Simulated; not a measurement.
# Fluorite-type ZrO2, displaced supercell (96 atoms): atom by atom

Fluorite-type ZrO2 (a = 5.07 Å), 2 x 2 x 2 conventional cells; every coordinate displaced by a Gaussian of 0.09 Å.

This is the geometry as built. Method: Kohn-Sham DFT, B3LYP, PAW (set soft_2), plane waves; cutoff 420 eV, Γ point, fermi-dirac smearing of 0.025 eV.

Extended XYZ; positions in Å, forces in eV/Å, q the Löwdin charge in e:

```xyz
96
Lattice="10.140 0.000 0.000 0.000 10.140 0.000 0.000 0.000 10.140" Properties=species:S:1:pos:R:3:charge:R:1:forces:R:3 pbc="T T T"
Zr 0.006 0.141 10.098 1.57 -0.366 -3.011 0.559
O 1.190 1.169 1.223 -0.71 2.185 0.902 0.390
O 3.836 3.747 3.721 -0.71 -0.195 1.232 2.036
Zr 0.272 2.460 2.498 1.59 -3.883 1.325 -0.698
O 1.399 3.792 3.702 -0.73 -0.978 -0.505 -0.460
O 3.855 1.251 1.361 -0.75 -1.475 -1.236 -2.510
Zr 2.572 10.051 2.644 1.58 -0.241 -0.370 -0.650
O 3.852 1.405 3.738 -0.73 -2.556 -3.038 1.572
O 1.237 3.858 1.205 -0.73 1.590 -4.228 0.365
Zr 2.472 2.512 10.055 1.63 0.308 -0.652 -0.922
O 3.867 3.744 1.368 -0.75 -2.341 1.334 -2.850
O 1.159 1.195 3.769 -0.72 2.394 1.846 0.557
Zr 0.100 0.070 5.148 1.58 -2.449 -1.836 -0.637
O 1.204 1.286 6.419 -0.74 0.488 0.594 -1.570
O 3.693 3.633 8.838 -0.75 2.307 2.334 0.170
Zr 10.044 2.444 7.515 1.57 3.450 0.409 0.467
O 1.327 3.835 8.777 -0.75 -1.603 -0.924 0.863
O 3.841 1.219 6.165 -0.76 -0.988 0.916 0.837
Zr 2.589 10.013 7.566 1.57 -0.311 1.836 0.812
O 3.554 1.281 8.751 -0.77 2.594 0.466 0.357
O 1.343 3.796 6.266 -0.79 -0.840 -0.568 -0.160
Zr 2.594 2.666 4.915 1.59 -0.527 -1.047 1.684
O 3.727 3.926 6.313 -0.71 2.585 -1.492 -0.124
O 1.106 1.174 8.797 -0.73 3.561 1.812 0.848
Zr 0.038 5.052 0.082 1.58 -2.813 -0.315 -2.240
O 1.252 5.992 1.224 -0.68 2.135 5.872 2.163
O 3.697 8.871 3.768 -0.75 0.050 -0.179 1.420
Zr 0.031 7.573 2.464 1.61 -2.134 0.869 1.326
O 1.129 8.975 3.869 -0.77 1.105 -1.548 -0.489
O 3.971 6.337 1.184 -0.75 -3.016 -0.086 -0.879
Zr 2.579 5.108 2.466 1.60 1.183 -0.851 0.839
O 3.874 6.243 3.677 -0.74 -1.285 0.189 0.985
O 1.289 8.770 1.395 -0.71 -0.014 -0.624 -0.846
Zr 2.467 7.675 0.131 1.60 0.632 0.248 -1.651
O 3.634 8.906 1.261 -0.75 1.744 -0.119 0.556
O 1.253 6.306 3.826 -0.77 1.139 0.932 -1.269
Zr 10.128 5.087 5.110 1.53 2.180 -1.100 -2.133
O 1.285 6.212 6.218 -0.73 0.655 1.952 2.598
O 3.600 8.977 8.973 -0.75 1.798 -2.411 0.543
Zr 0.057 7.699 7.552 1.62 -1.101 -0.287 -0.185
O 1.160 8.929 8.786 -0.74 0.046 -1.107 1.382
O 3.618 6.419 6.177 -0.72 3.391 -2.307 2.730
Zr 2.503 5.038 7.611 1.61 -2.114 0.298 -0.300
O 3.725 6.307 8.904 -0.72 0.722 -0.501 -1.318
O 1.271 8.989 6.337 -0.71 0.895 -2.524 -0.323
Zr 2.524 7.517 5.096 1.60 -0.950 1.479 -1.840
O 3.857 8.756 6.538 -0.75 -0.096 1.000 -1.332
O 1.254 6.351 8.955 -0.81 -0.430 0.478 -1.373
Zr 5.274 0.101 0.136 1.57 -4.099 -2.923 -1.785
O 6.329 1.291 1.173 -0.67 1.545 0.492 2.532
O 8.789 3.826 3.879 -0.70 2.799 -0.796 -1.136
Zr 4.930 2.460 2.496 1.54 4.400 3.000 0.232
O 6.353 3.707 3.696 -0.77 -0.172 1.450 3.202
O 8.920 1.359 1.252 -0.73 -1.320 -1.788 0.008
Zr 7.575 0.055 2.460 1.65 1.997 -1.489 2.064
O 8.825 1.193 3.763 -0.76 0.680 1.663 0.331
O 6.308 3.816 1.414 -0.80 0.911 -1.288 -3.480
Zr 7.712 2.536 0.051 1.59 -0.538 2.675 1.494
O 8.945 3.706 1.254 -0.77 0.110 1.426 0.844
O 6.301 1.310 3.902 -0.75 0.758 -1.939 -1.563
Zr 5.181 0.080 5.026 1.60 0.634 -1.990 0.019
O 6.256 1.284 6.347 -0.73 0.694 -0.307 1.738
O 8.822 3.892 8.960 -0.74 0.192 -1.153 -2.239
Zr 5.048 2.523 7.398 1.62 -0.983 -1.109 1.413
O 6.364 3.796 8.838 -0.76 -1.065 0.093 -0.581
O 8.817 1.120 6.382 -0.74 -0.115 1.961 0.047
Zr 7.517 10.126 7.764 1.60 1.109 -1.518 -3.624
O 9.140 1.342 8.858 -0.68 -5.861 -0.353 0.807
O 6.444 3.799 6.326 -0.72 -1.042 -0.503 0.088
Zr 7.951 2.611 5.070 1.52 -6.155 -4.062 -3.496
O 8.910 3.733 6.257 -0.68 1.300 1.542 3.782
O 6.505 1.249 8.996 -0.74 -0.935 0.457 -1.492
Zr 5.023 5.043 10.010 1.63 1.746 -1.161 3.553
O 6.355 6.192 1.352 -0.76 0.108 1.365 -1.768
O 8.809 8.967 3.664 -0.77 -0.955 -2.404 0.424
Zr 5.062 7.465 2.541 1.59 1.119 0.720 -0.593
O 6.150 8.668 3.783 -0.75 1.319 2.369 -0.490
O 8.898 6.441 1.269 -0.75 0.300 -1.013 0.482
Zr 7.633 5.126 2.616 1.59 -2.156 -2.211 -2.589
O 8.934 6.101 3.748 -0.73 0.163 3.271 0.080
O 6.253 8.787 1.194 -0.76 0.419 1.444 0.495
Zr 7.622 7.554 9.991 1.57 0.040 1.081 3.628
O 8.991 8.850 1.200 -0.80 -1.401 1.388 -0.715
O 6.321 6.322 3.737 -0.71 1.132 -1.152 1.326
Zr 5.142 4.928 5.111 1.61 1.007 1.644 -3.069
O 6.304 6.327 6.223 -0.79 -0.091 -1.379 1.649
O 8.755 8.783 8.760 -0.73 0.598 1.385 0.289
Zr 4.925 7.496 7.757 1.63 0.807 2.272 -2.275
O 6.321 8.921 8.869 -0.73 -1.982 -0.401 -0.522
O 9.118 6.288 6.143 -0.73 -3.848 1.325 3.262
Zr 7.614 4.915 7.633 1.62 0.162 2.187 0.899
O 8.735 6.334 9.050 -0.73 1.968 -1.799 -3.627
O 6.451 8.751 6.162 -0.77 -0.447 2.155 1.820
Zr 7.615 7.525 4.963 1.64 -0.254 2.181 0.625
O 8.929 8.812 6.310 -0.78 0.548 -0.557 -0.308
O 6.321 6.414 8.899 -0.73 -1.575 -1.704 -1.081
```

Only the Γ point is sampled, in a cell whose shortest periodic width is 10 Å. The Löwdin charges lack the electrons that the projection spills, 0.037 e an atom on average.

The r.m.s. force component is 1.76 eV/Å; the longest force, 8.16 eV/Å, acts on Zr70.

Measured cost: 6.3 min on 4 threads of Arm Neoverse V2, shared host (SCF and DOS, B3LYP, ZrO2, 96 atoms, k-mesh 1×1×1, cutoff 420 eV).

[Logs are printed without paths, hosts, clocks, repeated set-up lines and the standing remarks that a program may print on its own settings, such as how far it seeks lower states.]

[Hosts, paths, dates, database ids (printed as entryN), source tags and the programs' standing remarks are cut or masked in the printed files.]
